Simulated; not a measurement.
## What other settings do to the phonons of MoS2 monolayer (2H)

Which inputs matter for the phonons of MoS2 monolayer (2H), and which break the run?

Calculated with an electronic-structure code; DFT PBEsol, scalar-relativistic, plane waves, PAW.

Report form: the programs' logs are mostly left out.

## (1) Starting point

The cell holds 3 atoms: 1 Mo and 2 S. Cell: a = 3.140 Å, b = 3.140 Å, c = 30.000 Å, α = 90.0°, β = 90.0°, γ = 120.0°. Vacuum lies along c.

## (2) Phonons on a q mesh

The cell comes from relaxations at this level that are not shown. Stability and thermal properties need the whole zone. Linear response on a 6×6×1 q mesh gives force constants as far as a supercell of that size would.

Input file input.yaml:

```yaml
crystal:
  lattice:
    - [3.1404959699, 0.0, 0.0]
    - [-1.5702479849, 2.7197492904, 0.0]
    - [0.0, 0.0, 30.0]
  atoms:
    - { symbol: Mo, position: [0.3333333333, 0.6666666667, 0.3333333333] }
    - { symbol: S, position: [0.6666666667, 0.3333333333, 0.3852798274] }
    - { symbol: S, position: [0.6666666667, 0.3333333333, 0.2813868392] }
  periodic: [true, true, false]
kpoints:
  mp_grid: { grid: [12, 12, 1] }
hamiltonian:
  xc: pbesol
scf:
  occupations: { method: fixed }
output:
  eigenvalues: true
phonons:
  method: dfpt
  dielectric: true
  raman: true
  qmesh: [6, 6, 1]
  temperatures: { t_max: 1000, t_step: 50 }
  qpath:
    path:
      - [0.0, 0.0, 0.0]
      - [0.5, 0.0, 0.0]
      - [0.33333333, 0.33333333, 0.0]
      - [0.0, 0.0, 0.0]
    npoints: 10
  isolated: true
```

The run is started by

```
$ dft run input.yaml --threads 8 --pin off --max-ram 14336MiB --backend cpu --events-out ev --progress --plain --runs-dir out
```

Elapsed: 5.6 min, on 8 threads of Arm Neoverse V2, shared host; peak memory 3 GiB.

This step gave:

```yaml
gap_on_the_k_mesh: 1.806 eV
sum_rule_residual_before_enforcement: 3.58e-5 eV/Å²
miss_of_the_charge_sum_rule: 0.001161 e
estimated_error_of_the_dielectric_tensor: 0.01206
estimated_error_of_the_born_charges: 0.01506 e
lowest_frequency_on_the_path: 0 cm⁻¹
point_group: -6m2
highest_frequency_on_the_path_or_at_a_solved_wavevector: 472.2 cm⁻¹
mean_frequency: 294.3 cm⁻¹
area_per_atom: 2.847 Å²
highest_optical_mode_at_the_zone_centre_no_lo_to_term: 472.2 cm⁻¹
lowest_optical_zone_centre_mode: 285.7 cm⁻¹
largest_born_charge_third_of_the_trace: -0.7815 e
lowest_mode_on_the_q_mesh_acoustic_modes_at_gamma_apart: 45.76 cm⁻¹
zero_point_energy_per_atom: 54.69 meV
heat_capacity_at_300_k: 20.86 J/(mol atoms K)
```

Frequencies (cm⁻¹) solved at each irreducible wavevector; negative means imaginary. Frequencies by wavevector, by row:

| q in reciprocal lattice units | star | mode 1 | mode 2 | mode 3 | mode 4 | mode 5 | mode 6 | mode 7 | mode 8 | mode 9 |
| --- | --- | --- | --- | --- | --- | --- | --- | --- | --- | --- |
| 0 0 0 | 1 | 0 | 0 | 0 | 285.7 | 285.7 | 386.4 | 386.4 | 406.7 | 472.2 |
| 0 0.1667 0 | 6 | 45.8 | 81.3 | 129.7 | 292.3 | 308 | 372.1 | 383.1 | 410.5 | 450.1 |
| 0 0.3333 0 | 6 | 128.8 | 137.9 | 213.8 | 302.6 | 335 | 353.4 | 373.5 | 405.2 | 411.5 |
| 0 -0.5 0 | 3 | 156.5 | 171.9 | 235.9 | 307 | 334.4 | 353.6 | 368 | 388.5 | 409.7 |
| 0.1667 0.1667 0 | 6 | 105.2 | 142 | 188 | 303.8 | 328.8 | 353.4 | 380.2 | 409.7 | 416.3 |
| 0.1667 0.3333 0 | 12 | 164 | 179 | 220.9 | 317.8 | 333.9 | 346.6 | 376.6 | 385.9 | 403.9 |
| 0.3333 0.3333 0 | 2 | 179.8 | 186.1 | 235.1 | 323.7 | 336.2 | 336.4 | 376.7 | 383.5 | 395.6 |

Symmetry leaves 7 wavevectors to solve. The lowest mode among them, the acoustic zeros apart, lies at q = (0, 0.167, 0) and is real, 45.8 cm⁻¹.

## (3) Test: a typed displacement of 0.03 Å

The change under test: a typed displacement of 0.03 Å. A short step drowns in force noise and a long one picks up anharmonic terms. Against the base run the input also has finite displacements, to which this key belongs, in place of linear response, in a 2×2×1 supercell and no Raman tensors.

Changes to input.yaml since step 2:

```diff
@@ -19,6 +19,5 @@
 phonons:
-  method: dfpt
+  method: fd
   dielectric: true
-  raman: true
-  qmesh: [6, 6, 1]
+  supercell: [2, 2, 1]
   temperatures: { t_max: 1000, t_step: 50 }
@@ -32 +31,2 @@
   isolated: true
+  amplitude: 0.03
```

Elapsed: 63 s, on 8 threads; peak memory 3.1 GiB.

This step gave:

- atoms in the supercell: 12
- sum-rule residual before enforcement: 0.005780 eV/Å²
- miss of the charge sum rule: 7.97e-4 e
- estimated error of the dielectric tensor: 0.01194
- estimated error of the Born charges: 0.01488 e
- highest frequency on the path or at a solved wavevector: 472.3 cm⁻¹
- mean frequency: 294.5 cm⁻¹
- highest optical mode at the zone centre (no LO-TO term): 472.4 cm⁻¹

Without the LO-TO term. Patterns of degenerate modes are one choice out of their space. Modes at Γ, with each element's share of the kinetic energy:

```
mode  frequency (cm⁻¹)  symmetry  Mo %  S %
   1               0.0  acoustic    60   40
   2               0.0  acoustic    60   40
   3               0.0  acoustic    60   40
   4             285.7       E''     0  100
   5             285.7       E''     0  100
   6             386.5        E'    40   60
   7             386.5        E'    40   60
   8             406.8       A1'     0  100
   9             472.4      A2''    40   60
```

Displacements in mode 5 (285.7 cm⁻¹), the largest set to 1:
```
Mo1  0.00  0.00  0.00
S2   1.00 -0.10  0.00
S3  -1.00  0.10  0.00
```

Displacements in mode 7 (386.5 cm⁻¹), the largest set to 1:
```
Mo1  0.67 -0.08  0.00
S2  -1.00  0.11  0.00
S3  -1.00  0.11  0.00
```

With finite displacements and a typed displacement of 0.03 Å in place of linear response, the modes at Γ move by up to 0.1 cm⁻¹.

## (4) Test: cold smearing 0.2 eV

The change under test: cold smearing 0.2 eV. Smearing changes how the states near the Fermi level or the gap screen a displacement. Against the base run the input also has a 2×2×1 q mesh and no Raman tensors.

Changes to input.yaml since step 3:

```diff
@@ -15,3 +15,3 @@
 scf:
-  occupations: { method: fixed }
+  occupations: { method: cold, width: 0.2 }
 output:
@@ -19,5 +19,5 @@
 phonons:
-  method: fd
+  method: dfpt
   dielectric: true
-  supercell: [2, 2, 1]
+  qmesh: [2, 2, 1]
   temperatures: { t_max: 1000, t_step: 50 }
@@ -31,2 +31 @@
   isolated: true
-  amplitude: 0.03
```

The job ended after 53 s (8 threads; peak memory 1.3 GiB).

This step gave:

```yaml
sum_rule_residual_before_enforcement: 1.72e-5 eV/Å²
highest_frequency_on_the_path_or_at_a_solved_wavevector: 472.2 cm⁻¹
mean_frequency: 294.4 cm⁻¹
highest_optical_mode_at_the_zone_centre_no_lo_to_term: 472.2 cm⁻¹
lowest_mode_on_the_q_mesh_acoustic_modes_at_gamma_apart: 156.5 cm⁻¹
```

Frequencies (cm⁻¹) solved at each irreducible wavevector; negative means imaginary. Frequencies by wavevector, by row:

```
q in reciprocal lattice units  star  mode 1  mode 2  mode 3  mode 4  mode 5  mode 6  mode 7  mode 8  mode 9
                        0 0 0     1       0       0       0   285.7   285.7   386.4   386.4   406.7   472.2
                     0 -0.5 0     3   156.5   171.9   235.9     307   334.4   353.6     368   388.5   409.7
```

Without the LO-TO term. Patterns of degenerate modes are one choice out of their space. The modes at Γ (shares of kinetic energy by element, %):

| mode | frequency (cm⁻¹) | symmetry | Mo % | S % |
| --- | --- | --- | --- | --- |
| 1 | 0.0 | acoustic | 60 | 40 |
| 2 | 0.0 | acoustic | 60 | 40 |
| 3 | 0.0 | acoustic | 60 | 40 |
| 4 | 285.7 | E'' | 0 | 100 |
| 5 | 285.7 | E'' | 0 | 100 |
| 6 | 386.4 | E' | 40 | 60 |
| 7 | 386.4 | E' | 40 | 60 |
| 8 | 406.7 | A1' | 0 | 100 |
| 9 | 472.2 | A2'' | 40 | 60 |

With cold smearing 0.2 eV the modes at Γ move by less than 0.1 cm⁻¹. The gap is many times the width, so the smearing changes the occupations by next to nothing.

## (5) Test: a key typed from memory

The change under test: a key typed from memory. Against the base run the input also has no Raman tensors, no q mesh and a cap on SCF iterations.

input.yaml, the sections that differ from step 4:

```yaml
scf:
  occupations: { method: fixed }
  max_iter: 100
phonons:
  method: dfpt
  dielectric: true
  qgrid: [2, 2, 2]
# crystal, kpoints, hamiltonian, output: as in step 4
```

The job ended after 0.01 s (8 threads; peak memory 0.08 GiB).

The program refused the input before any cycle.

The program's message: “Error: YAML parse error: error: line 23 column 3: unknown field `qgrid`, expected one of method, supercell, amplitude, qpath, qmesh, interpolated_qmesh, qpoints, eigenvectors, temperatures, dr2_thresh …”

A key was misspelt on purpose.

## (6) Outcome

- highest optical mode at the zone centre (no LO-TO term), base: 472 cm⁻¹
- lowest optical zone-centre mode, base: 286 cm⁻¹
- highest optical mode at the zone centre (no LO-TO term), a typed displacement of 0.03 Å: 472 cm⁻¹
- lowest optical zone-centre mode, a typed displacement of 0.03 Å: 286 cm⁻¹
- highest optical mode at the zone centre (no LO-TO term), cold smearing 0.2 eV: 472 cm⁻¹
- lowest optical zone-centre mode, cold smearing 0.2 eV: 286 cm⁻¹

In words: With finite displacements and a typed displacement of 0.03 Å in place of linear response, the modes at Γ move by up to 0.1 cm⁻¹. With cold smearing 0.2 eV the modes at Γ move by less than 0.1 cm⁻¹. The gap is many times the width, so the smearing changes the occupations by next to nothing. With a key typed from memory the run was refused at the start: a misspelt key. In a sheet or slab the interpolated bending branch near Γ is rough, since the rotational sum rule isn't imposed. Dielectric tensors refer to the cell with its vacuum. The program warns that the interpolation holds no quadrupole term, so branches close to Γ can be off in this crystal. The starting cell was built on a prototype and not taken from a measurement. These are harmonic frequencies at zero temperature: anharmonic shifts, linewidths and thermal expansion are left out.

[Logs are printed without paths, hosts, clocks, repeated set-up lines and the standing remarks that a program may print on its own settings, such as how far it seeks lower states.]

[Hosts, paths, dates, database ids (printed as entryN), source tags and the programs' standing remarks are cut or masked in the printed files.]
